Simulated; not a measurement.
# Fe chain started as a dimerised line: period, moment and channels by functional, part 2 of 4

Aim: how far do the period, the moment and the conductance of the Fe chain started as a dimerised line depend on the functional, the datasets and spin-orbit coupling, and at what cost?

DFT PBE, plane waves, PAW; relaxation of a chain's period (the session's first sound run).

So far. Step 2 (Relaxing the period, level PBE, cutoff 420 eV): The cell's length comes to 4.622 Å with an absolute moment of 6.78 μB a cell.

**3. The wire at its relaxed period, level PBE, cutoff 420 eV**

This step: DFT PBE, plane waves, PAW; channels and complex bands of a perfect chain.

At the relaxed period the Bloch states of the perfect chain are found at each energy: those that move forward count the open channels, and those that decay describe how a disturbance dies away inside the wire itself. An energy step of 0.035 eV is under the 0.039 eV that the program asks for its thermal average at 300 K.

input.yaml

```yaml
crystal:
  lattice:
    - [7.5, 0.0, 0.0]
    - [0.0, 7.5, 0.0]
    - [0.0, 0.0, 4.6218692191]
  atoms:
    - { symbol: Fe, position: [0.5, 0.5, 0.997739011], spin: 2.88 }
    - { symbol: Fe, position: [0.5, 0.5, 0.452260989], spin: 2.88 }
magnetization:
  spin_polarized: true
kpoints:
  mp_grid: { grid: [1, 1, 18] }
  band_path: { path: ["Γ", Z], npoints: 60 }
scf:
  occupations: { method: fermi_dirac, width: 0.05 }
hamiltonian:
  xc: pbe
output:
  transmission:
    e_range: [-2, 2]
    de: 0.035
    kmesh: [1, 1]
    reduced_basis: true
    leads: [[0, 0]]
  dos: { projected: true, e_range: [-6, 4] }
  write_potential: true
  write_density: true
  volumetric_format: npy
  elf: true
```

On the command line:

```
dft run input.yaml --threads 4 --pin off --max-ram 8192MiB --backend cpu --events-out ev --progress --plain --runs-dir out
```

Numbers of over 12 decimals in the logs are rounded to 6 here.

Log:

```text
[...]
Crystal: 2 atoms, lattice volume = 259.980 Å³
Basis set: ecut = 420 eV, 5111 PW (Γ)
Bands: 23, of which v1, the nominal top of the filled ones, is band 16 counted from 1 (15 counted from 0)
Symmetry: 16 space group operations
[...]
k-points: 10 of 18
[...]
Starting moments: Σ|m| = 5.76 μB on 2 of 2 sites
[...]
SCF iter   1: F=—  HF=-8952.824895 eV  |F-HF|=—  |Δ(HF+E_count)|=         —  Δρ=3.43e-2 (↑3.43e-2 ↓2.38e-2)  dr2=3.31e0  dr2_m=1.46e0  M=6.795 μB ∫|m|=6.827 μB  β_m=0.30  ethr=3.10e-3  ⟨swp⟩=6.2  Hψ=2197  notcnv=0
[...]
SCF iter  12: F=-8954.595875 eV  HF=-8954.595875 eV  |F-HF|=1.53e-9  |Δ(HF+E_count)|=  3.64e-12  Δρ=1.41e-6 (↑8.95e-7 ↓1.41e-6)  dr2=7.60e-9  dr2_m=9.41e-10  M=6.603 μB ∫|m|=6.759 μB  ethr=3.13e-10  ⟨swp⟩=4.4  Hψ=1325  notcnv=0
SCF 1 converged in 12 iterations: F = -8954.595875 eV  dr2 = 7.60e-9
[...]
transmission: 12 of 72 steps passed
transmission: 18 of 72 steps passed
[...]
transmission: 72 of 72 steps passed
WARN: The output density's exchange-correlation potential varies sharply where the density is thin. Do not read a vacuum level from v_tot or v_xc, or from such a field of the output density. On a cell that repeats whose density bears no net charge and no dipole along the vacuum's axis use v_es (v_loc + v_h of the components); under efield.dipole_correction with no amplitude use v_es + v_field, which holds any externa [...]
NSCF: frozen V_eff on 61 k-points
SCF converged after 12 iterations
Magnetization: 6.6028 μB (19.3014 up, 12.6986 down)
Absolute magnetization: 6.7597 μB (∫|ρ↑−ρ↓|, with the PAW one-centre terms)
[...]
Per-site moments (μB) at R_I (Å): [(2.864672, 0.866556), (2.864672, 0.866556)]
Free energy (F): -8954.595875 eV
[...]
Internal energy: -8954.563402 eV  (E = F + TS)
E sigma→0 (E₀):  -8954.579638 eV
Entropy (-TS):   -0.032473 eV (-16.237 meV/atom)
Fermi energy:    -1.984552 eV
[...]
--- Band table (eV; the first three rows and the last of 20) ---
  k-point 0 ↑: bands = [... 12 lower, -4.9129, -4.6417, -4.4762, -4.3550, -2.9895, -2.9895, -2.9292, -0.4799, ... 3 higher]
  k-point 1 ↑: bands = [... 12 lower, -4.9095, -4.6450, -4.4643, -4.3585, -3.0201, -3.0201, -2.9441, -0.4397, ... 3 higher]
  k-point 2 ↑: bands = [... 12 lower, -4.8995, -4.6549, -4.4288, -4.3688, -3.1064, -3.1064, -2.9884, -0.3241, ... 3 higher]
  k-point 9 ↓: bands = [... 12 lower, -2.0129, -1.8767, -1.5314, -1.5034, -1.5034, -1.4690, -1.1178, -1.0220, ... 3 higher]
--- Transmission ---
  basis      : 497 plane waves across, 6 finite elements along
  points     : 1, standing for a mesh of 1 x 1
  filling    : by the input's occupations and mesh, since the crystals that have channels conduct as metals do. If one of these is a semiconductor, that mesh has misplaced its level
  energies   : 115 from -2.000000 to 1.990000 eV about the Fermi level, 0.035000 eV apart; the leads are filled to 0.000000 eV, and channels, transmission and decay are at -0.005000 eV
  crystal 0  : Fe2, at the sites [0, 0], period 4.6219 Å: whole cells are its period
    offset         : up to 0.0000 Å between an atom of the period and one for which it stands
    filled         : 15.4 meV over the level at which it is neutral
    channels       : 1.000000e0 up, 2.000000e0 down
    conductance    : 2.1414e14 S/m² at 300 K; may be off by some 0.0 % by where its bands' edges are placed, 1.4 % from the distance to neutral
```

Run time: 31 s. Hardware: 4 threads of Arm Neoverse V2, shared host; peak memory 0.66 GiB.

Numbers from this step:

```yaml
energy_at_zero_smearing: -8954.5796 eV
total_moment: 6.603 μB
absolute_moment: 6.760 μB
channels_at_the_energy_nearest_the_fermi_level_spin_up: 1
channels_at_the_energy_nearest_the_fermi_level_spin_down: 2
conductance_of_the_lead_as_this_run_defines_it: 1.555 G₀
band_gap: 0 eV
```

The open channels of the lead by energy, zero at the Fermi level:

| energy (eV) | spin up | spin down |
| --- | --- | --- |
| -2.00 | 4 | 1 |
| -1.90 | 2 | 1 |
| -1.79 | 2 | 1 |
| -1.69 | 2 | 1 |
| -1.58 | 2 | 1 |
| -1.48 | 4 | 1 |
| -1.37 | 4 | 1 |
| -1.23 | 4 | 1 |
| -1.12 | 4 | 3 |
| -1.02 | 4 | 2 |
| -0.92 | 1 | 2 |
| -0.81 | 1 | 2 |
| -0.70 | 1 | 2 |
| -0.60 | 1 | 4 |
| -0.49 | 1 | 2 |
| -0.39 | 1 | 2 |
| -0.28 | 1 | 2 |
| -0.18 | 1 | 2 |
| -0.07 | 1 | 1 |
| -0.01 | 1 | 2 |
| 0.07 | 1 | 2 |
| 0.17 | 1 | 1 |
| 0.28 | 1 | 2 |
| 0.38 | 1 | 2 |
| 0.48 | 1 | 5 |
| 0.59 | 1 | 4 |
| 0.69 | 1 | 3 |
| 0.80 | 1 | 3 |
| 0.91 | 1 | 4 |
| 1.01 | 1 | 5 |
| 1.11 | 1 | 4 |
| 1.22 | 1 | 4 |
| 1.36 | 1 | 4 |
| 1.47 | 1 | 4 |
| 1.57 | 3 | 4 |
| 1.68 | 3 | 4 |
| 1.78 | 3 | 4 |
| 1.89 | 3 | 3 |
| 1.99 | 3 | 1 |

Spin up; the slowest values at each energy, most degenerate partners merged, listed up to 1.5 1/Å. Table of Im kz of the slowest decaying states by energy, zero at the Fermi level:

| energy (eV) | decay 1 (Å⁻¹) | decay 2 (Å⁻¹) | decay 3 (Å⁻¹) | decay 4 (Å⁻¹) |
| --- | --- | --- | --- | --- |
| -2.000 | 0.678 | 0.858 | 1.22 | 1.25 |
| -1.790 | 0.0874 | 0.808 | 0.947 | 1.20 |
| -1.615 | 0.0694 | 0.891 | 1.01 | 1.19 |
| -1.405 | 0.971 | 1.07 | 1.17 | 1.18 |
| -1.195 | 1.04 | 1.13 | 1.15 | 1.15 |
| -0.985 | 0.0604 | 1.09 | 1.13 | 1.13 |
| -0.810 | 0.179 | 0.223 | 1.11 | 1.12 |
| -0.600 | 0.244 | 0.350 | 1.08 | 1.10 |
| -0.390 | 0.282 | 0.435 | 1.05 | 1.08 |
| -0.215 | 0.302 | 0.491 | 1.03 | 1.07 |
| -0.005 | 0.315 | 0.547 | 1.000 | 1.06 |
| 0.205 | 0.318 | 0.594 | 0.971 | 1.04 |
| 0.415 | 0.313 | 0.635 | 0.940 | 1.03 |
| 0.590 | 0.301 | 0.664 | 0.915 | 1.02 |
| 0.800 | 0.278 | 0.696 | 0.884 | 1.00 |
| 1.010 | 0.243 | 0.723 | 0.852 | 0.992 |
| 1.185 | 0.202 | 0.741 | 0.829 | 0.982 |
| 1.395 | 0.122 | 0.747 | 0.811 | 0.954 |
| 1.605 | 0.726 | 0.816 | 0.922 | 0.960 |
| 1.815 | 0.691 | 0.832 | 0.890 | 0.948 |

Spin down; the slowest values at each energy, most degenerate partners merged, listed up to 1.5 1/Å. Im kz of the slowest decaying states against energy, zero at the Fermi level:

| energy (eV) | decay 1 (Å⁻¹) | decay 2 (Å⁻¹) | decay 3 (Å⁻¹) | decay 4 (Å⁻¹) |
| --- | --- | --- | --- | --- |
| -2.0000 | 0.617 | 0.689 | 1.09 | 1.18 |
| -1.7550 | 0.530 | 0.627 | 1.04 | 1.13 |
| -1.5100 | 0.421 | 0.556 | 0.977 | 1.08 |
| -1.2650 | 0.256 | 0.471 | 0.909 | 1.03 |
| -0.9850 | 0.0248 | 0.342 | 0.817 | 0.953 |
| -0.7400 | 0.0312 | 0.137 | 0.715 | 0.878 |
| -0.4950 | 0.120 | 0.577 | 0.788 | 1.03 |
| -0.2500 | 0.193 | 0.349 | 0.674 | 1.00 |
| -0.0050 | 0.0599 | 0.200 | 0.515 | 0.970 |
| 0.2400 | 0.163 | 0.166 | 0.188 | 0.193 |
| 0.4850 | 0.181 | 0.909 | 0.972 | 1.15 |
| 0.7650 | 0.143 | 0.176 | 0.271 | 0.874 |
| 1.0100 | 0.538 | 0.844 | 0.893 | 1.08 |
| 1.2550 | 0.371 | 0.684 | 0.815 | 0.853 |
| 1.5000 | 0.580 | 0.787 | 0.789 | 0.811 |
| 1.7450 | 0.710 | 0.767 | 0.768 | 0.865 |

Electronic bands along the path, in eV, zero at the Fermi level:

| point | up 17 | up 18 | up 19 | up 20 | down 12 | down 13 | down 14 | down 15 |
| --- | --- | --- | --- | --- | --- | --- | --- | --- |
| Γ | -1.00 | -1.00 | -0.94 | 1.50 | -0.70 | -0.13 | 0.27 | 0.69 |
| halfway | -1.49 | -1.49 | -1.23 | 0.98 | -0.44 | -0.04 | 0.37 | 0.60 |
| Z | -2.06 | -2.03 | -1.29 | -1.24 | -0.58 | -0.03 | 0.11 | 0.45 |

Spin density in the ca plane at fractional y = 0.500, with atoms of Fe within 0.2 Å of it.

Ten even steps from '0' (0.0 e/Å³) to '9' (6.3 e/Å³), each cell a mean:
```
00000000000000
00000000000000
00000000000000
00000000000000
00000000000000
00000000000000
00000000000000
00000000000000
00000000000000
31000142000002
93000395100015
62000263000004
10000011000001
00000000000000
00000000000000
00000000000000
00000000000000
00000000000000
00000000000000
00000000000000
00000000000000
00000000000000
```
Columns run along c (4.6 Å), rows up along a (7.5 Å). Atoms in or near the plane, at fractional coordinates: Fe at (0.00, 0.50), Fe at (0.45, 0.50).

ELF in the ca plane at fractional y = 0.500, with atoms of Fe within 0.2 Å of it. It is the smooth field of the valence electrons, not physical close to the nuclei.

Ten even steps from '0' (0.01) to '9' (0.86), each cell a mean:
```
00000000000000
00000000000000
11111110000000
12222211100011
23343322211122
34454332233222
23554322334322
22453222234322
32242333223223
75323576323236
97323798422258
86323687423247
53232454223224
22343222234322
23454322234322
34555332333322
33444322222222
22333221111111
11111111000001
00000000000000
00000000000000
00000000000000
```
Columns run along c (4.6 Å), rows up along a (7.5 Å). Atoms in or near the plane, at fractional coordinates: Fe at (0.00, 0.50), Fe at (0.45, 0.50).

Electrostatic potential energy in the ca plane at fractional y = 0.500, with atoms of Fe within 0.2 Å of it. With pseudopotentials it is smooth inside the atoms' cores, unlike the true potential.

Ten even steps from '_' (-54 eV) to '@' (2 eV), each cell a mean:
```
@@@@@@@@@@@@@@@@@@@@@@@@@@@@
@@@@@@@@@@@@@@@@@@@@@@@@@@@@
@@@@@@@@@@@@@@@@@@@@@@@@@@@@
@@@@@@@@@@@@@@@@@@@@@@@@@@@@
@@@@@@@@@@@@@@@@@@@@@@@@@@@@
@@@@@@@@@@@@@@@@@@@@@@@@@@@@
@@@@@@@@@@@@@@@@@@@@@@@@@@@@
%%%%@@@@@@%%%%%%@@@@@@@@@@%%
==**%%%%%%++==++##%%@@%%##++
__::**%%++..__..==%%%%##==..
____==##--______::##%%**::__
__..++##==______--##%%##--__
::==##%%##==::--**%%@@%%**--
##%%%%@@%%######%%@@@@@@%%##
@@@@@@@@@@@@@@@@@@@@@@@@@@@@
@@@@@@@@@@@@@@@@@@@@@@@@@@@@
@@@@@@@@@@@@@@@@@@@@@@@@@@@@
@@@@@@@@@@@@@@@@@@@@@@@@@@@@
@@@@@@@@@@@@@@@@@@@@@@@@@@@@
@@@@@@@@@@@@@@@@@@@@@@@@@@@@
@@@@@@@@@@@@@@@@@@@@@@@@@@@@
@@@@@@@@@@@@@@@@@@@@@@@@@@@@
```
Columns run along c (4.6 Å; values clipped at the 3rd and 97th percentile), rows up along a (7.5 Å). Atoms in or near the plane, at fractional coordinates: Fe at (0.00, 0.50), Fe at (0.45, 0.50).

By hand: the program gives 2.1414 × 10^14 S/m² over the cell's cross-section of 56.25 Å² = 5.625 × 10^-19 m², so one cell conducts 1.205 × 10^-4 S. Divided by G0 = 2e²/h = 7.748 × 10^-5 S this is 1.55 G0, a resistance of 8.30 kΩ.

At the computed energy nearest the Fermi level there are 1 spin-up and 2 spin-down channels, and the thermal average gives 1.55 G₀.

**4. Relaxation of atoms and period**

This step: DFT RPBE, plane waves, PAW; relaxation of a chain's period.

The relaxation is repeated under another functional. RPBE strengthens the exchange enhancement and tends to longer, weaker bonds than PBE.

input.yaml, the sections that differ from step 3:

```yaml
crystal:
  lattice:
    - [7.5, 0.0, 0.0]
    - [0.0, 7.5, 0.0]
    - [0.0, 0.0, 5.016]
  atoms:
    - { symbol: Fe, position: [0.5, 0.5, 0.0], spin: 3.0 }
    - { symbol: Fe, position: [0.5, 0.5, 0.45], spin: 3.0 }
kpoints:
  mp_grid: { grid: [1, 1, 16] }
hamiltonian:
  xc: rpbe
relax:
  cell: { fix: [a, b, alpha, beta, gamma] }
  max_steps: 60
# magnetization, scf: as in step 3
# output: removed
```

Log:

```text
[...]
Crystal: 2 atoms, lattice volume = 282.150 Å³
Basis set: ecut = 420 eV, 5545 PW (Γ), exchange–correlation on 108×108×72 points (8 copies of the dense FFT grid, shifted against one another)
Bands: 23, of which v1, the nominal top of the filled ones, is band 16 counted from 1 (15 counted from 0)
Symmetry: 16 space group operations
[...]
0.000000       0.000000       0.002054
  P = ⅓ Tr σ = -0.1300 GPa (-1.300 kbar)
--- Relaxed structure (6 steps of the walk, 6 accepted, 1 SCFs on fresh bases) ---
[...]
cell:  # Å, volume = 264.4420 Å³
    - [7.5, 0.0, 0.0]
    - [0.0, 7.5, 0.0]
    - [0.0, 0.0, 4.701190]
  atoms:
    - { symbol: Fe, position: [0.5, 0.5, -0.000541003] }
    - { symbol: Fe, position: [0.5, 0.5, 0.450541] }
[key lines of the parts left out:]
SCF converged after 10 iterations
Magnetization: 6.6311 μB (19.3155 up, 12.6845 down)
Free energy (F): -8964.860507 eV
Fermi energy:    -1.865190 eV
```

Wall time 13 s (4 threads); peak memory 0.59 GiB.

Relaxation path:

| step | energy less that of the first step (eV) | largest force component (eV/Å) | pressure (GPa) | volume (Å³) |
| --- | --- | --- | --- | --- |
| 1 | 0.0000 | 0.4036 | -0.70 | 282.15 |
| 2 | -0.0641 | 0.3290 | -0.51 | 273.96 |
| 3 | -0.0969 | 0.3932 | 0.12 | 261.58 |
| 4 | -0.1068 | 0.1068 | -0.16 | 264.17 |
| 5 | -0.1074 | 0.0344 | -0.14 | 265.05 |
| 6 | -0.1077 | 0.0027 | -0.13 | 264.44 |
| 7* | -0.1063 | 0.0023 | -0.13 | 264.44 |

Relaxation steps marked * repeat the geometry before them on a plane-wave basis chosen anew for their cell, so energy and pressure can jump there.

The run keeps the 16 symmetry operations that it works with, so distortions that break them were not tested.

| cell as run | before | after | change |
| --- | --- | --- | --- |
| c (Å) | 5.016 | 4.701 | -6.3 % |

The relaxed structure:

```xyz
2
Lattice="7.5000 0.0000 0.0000 0.0000 7.5000 0.0000 0.0000 0.0000 4.7012" Properties=species:S:1:pos:R:3
Fe    3.7500    3.7500   -0.0025
Fe    3.7500    3.7500    2.1181
```

The cell's length comes to 4.701 Å, +1.7 % against the first run, with an absolute moment of 6.84 μB a cell.

**5. Bands of the perfect wire, level RPBE, cutoff 420 eV**

This step: DFT RPBE, plane waves, PAW; channels and complex bands of a perfect chain.

The channels are counted again under RPBE, at the period that it gave.

input.yaml

```yaml
crystal:
  lattice:
    - [7.5, 0.0, 0.0]
    - [0.0, 7.5, 0.0]
    - [0.0, 0.0, 4.7011903353]
  atoms:
    - { symbol: Fe, position: [0.5, 0.5, 0.999458997], spin: 2.9 }
    - { symbol: Fe, position: [0.5, 0.5, 0.450541003], spin: 2.9 }
magnetization:
  spin_polarized: true
kpoints:
  mp_grid: { grid: [1, 1, 18] }
  band_path: { path: ["Γ", Z], npoints: 60 }
scf:
  occupations: { method: fermi_dirac, width: 0.05 }
hamiltonian:
  xc: rpbe
output:
  transmission:
    e_range: [-2, 2]
    de: 0.035
    kmesh: [1, 1]
    reduced_basis: true
    leads: [[0, 0]]
  dos: { projected: true, e_range: [-6, 4] }
```

Log:

```text
[...]
Crystal: 2 atoms, lattice volume = 264.442 Å³
Basis set: ecut = 420 eV, 5191 PW (Γ)
Bands: 23, of which v1, the nominal top of the filled ones, is band 16 counted from 1 (15 counted from 0)
Symmetry: 16 space group operations
[...]
k-points: 10 of 18
[...]
Starting moments: Σ|m| = 5.8 μB on 2 of 2 sites
[...]
--- Transmission ---
  basis      : 497 plane waves across, 6 finite elements along
  points     : 1, standing for a mesh of 1 x 1
[...]
crystal 0  : Fe2, at the sites [0, 0], period 4.7012 Å: whole cells are its period
[...]
filled         : 6.4 meV over the level at which it is neutral
    channels       : 1.000000e0 up, 3.000000e0 down
[...]
[key lines of the parts left out:]
SCF converged after 11 iterations
Magnetization: 6.7091 μB (19.3546 up, 12.6454 down)
Free energy (F): -8964.856960 eV
Fermi energy:    -1.874100 eV
```

It took 36 s on 4 threads; peak memory 0.66 GiB; 2.2 min of CPU time.

Open channels of the lead against energy, zero at the Fermi level:

| energy (eV) | spin up | spin down |
| --- | --- | --- |
| -2.000 | 2 | 1 |
| -1.790 | 2 | 1 |
| -1.615 | 2 | 1 |
| -1.405 | 4 | 1 |
| -1.195 | 4 | 1 |
| -0.985 | 1 | 2 |
| -0.810 | 1 | 2 |
| -0.600 | 1 | 2 |
| -0.390 | 1 | 2 |
| -0.215 | 1 | 2 |
| -0.005 | 1 | 3 |
| 0.205 | 1 | 1 |
| 0.415 | 1 | 2 |
| 0.590 | 1 | 4 |
| 0.800 | 1 | 3 |
| 1.010 | 1 | 4 |
| 1.185 | 1 | 4 |
| 1.395 | 1 | 4 |
| 1.605 | 3 | 4 |
| 1.815 | 3 | 3 |

At the computed energy nearest the Fermi level there are 1 spin-up and 3 spin-down channels, and the thermal average gives 1.60 G₀.

**6. Relaxing the period, cutoff 500 eV**

This step: DFT r2SCAN, plane waves, PAW; relaxation of a chain's period.

The relaxation is repeated under another functional. r2SCAN also reads the kinetic-energy density; it often gives larger moments and wider gaps than PBE, at a higher cost. Against the first PBE run of this kind, the cutoff is 500 eV against 420.

input.yaml, the sections that differ from step 5:

```yaml
crystal:
  lattice:
    - [7.5, 0.0, 0.0]
    - [0.0, 7.5, 0.0]
    - [0.0, 0.0, 5.016]
  atoms:
    - { symbol: Fe, position: [0.5, 0.5, 0.0], spin: 3.0 }
    - { symbol: Fe, position: [0.5, 0.5, 0.45], spin: 3.0 }
kpoints:
  mp_grid: { grid: [1, 1, 16] }
hamiltonian:
  xc: r2scan
relax:
  cell: { fix: [a, b, alpha, beta, gamma] }
  max_steps: 60
# magnetization, scf: as in step 5
# output: removed
```

Log:

```text
[...]
Crystal: 2 atoms, lattice volume = 282.150 Å³
Basis set: ecut = 500 eV, 7187 PW (Γ), exchange–correlation on 240×240×160 points (64 copies of the dense FFT grid, shifted against one another)
Bands: 23, of which v1, the nominal top of the filled ones, is band 16 counted from 1 (15 counted from 0)
Symmetry: 16 space group operations
[...]
0.000000       0.000000      -0.012395
  P = ⅓ Tr σ = -0.1363 GPa (-1.363 kbar)
--- Relaxed structure (8 steps of the walk, 7 accepted, 1 SCFs on fresh bases) ---
[...]
cell:  # Å, volume = 263.4105 Å³
    - [7.5, 0.0, 0.0]
    - [0.0, 7.5, 0.0]
    - [0.0, 0.0, 4.682854]
  atoms:
    - { symbol: Fe, position: [0.500000, 0.500000, 0.00241008] }
    - { symbol: Fe, position: [0.500000, 0.500000, 0.447590] }
[key lines of the parts left out:]
SCF converged after 14 iterations
Magnetization: 6.8453 μB (19.4226 up, 12.5774 down)
Free energy (F): -8965.027625 eV
Fermi energy:    -1.788066 eV
```

The job ended after 84 s (4 threads; peak memory 1.2 GiB; 5.4 min of CPU time).

Step by step:

| step | energy less that of the first step (eV) | largest force component (eV/Å) | pressure (GPa) | volume (Å³) |
| --- | --- | --- | --- | --- |
| 1 | 0.0000 | 0.4472 | -0.89 | 282.15 |
| 2 | -0.1216 | 0.4005 | -0.60 | 270.55 |
| 3 | -0.1501 | 0.6630 | 0.21 | 256.53 |
| 4 | -0.1616 | 0.1071 | 0.01 | 257.42 |
| 5 | -0.1719 | 0.2562 | -0.16 | 262.29 |
| 6 | -0.1691 | 0.3516 | -0.11 | 265.69 |
| 7 | -0.1761 | 0.0497 | -0.14 | 263.36 |
| 8 | -0.1762 | 0.0055 | -0.13 | 263.41 |
| 9* | -0.1746 | 0.0053 | -0.14 | 263.41 |

Relaxation steps marked * repeat the geometry before them on a plane-wave basis chosen anew for their cell, so energy and pressure can jump there. Relaxation step 6 was tried and not accepted.

Forces are held to the 16 operations that the run works with; a distortion that breaks them can't arise in this run.

| cell as run | before | after | change |
| --- | --- | --- | --- |
| c (Å) | 5.016 | 4.683 | -6.6 % |

The atoms that moved most (Å, along periodic axes as changes of fractional coordinates times the final cell, across vacuum about the mean position):

| atom | dx | dy | dz | length |
| --- | --- | --- | --- | --- |
| Fe1 | 0.000 | 0.000 | 0.011 | 0.011 |
| Fe2 | 0.000 | 0.000 | -0.011 | 0.011 |

Final coordinates:

```xyz
2
Lattice="7.5000 0.0000 0.0000 0.0000 7.5000 0.0000 0.0000 0.0000 4.6829" Properties=species:S:1:pos:R:3
Fe    3.7500    3.7500    0.0113
Fe    3.7500    3.7500    2.0960
```

The cell's length comes to 4.683 Å, +1.3 % against the first run, with an absolute moment of 7.27 μB a cell.

(Part 2 of 4 ends here.)

[Logs are printed without paths, hosts, clocks, repeated set-up lines and the standing remarks that a program may print on its own settings, such as how far it seeks lower states.]

[Hosts, paths, dates, database ids (printed as entryN), source tags and the programs' standing remarks are cut or masked in the printed files.]
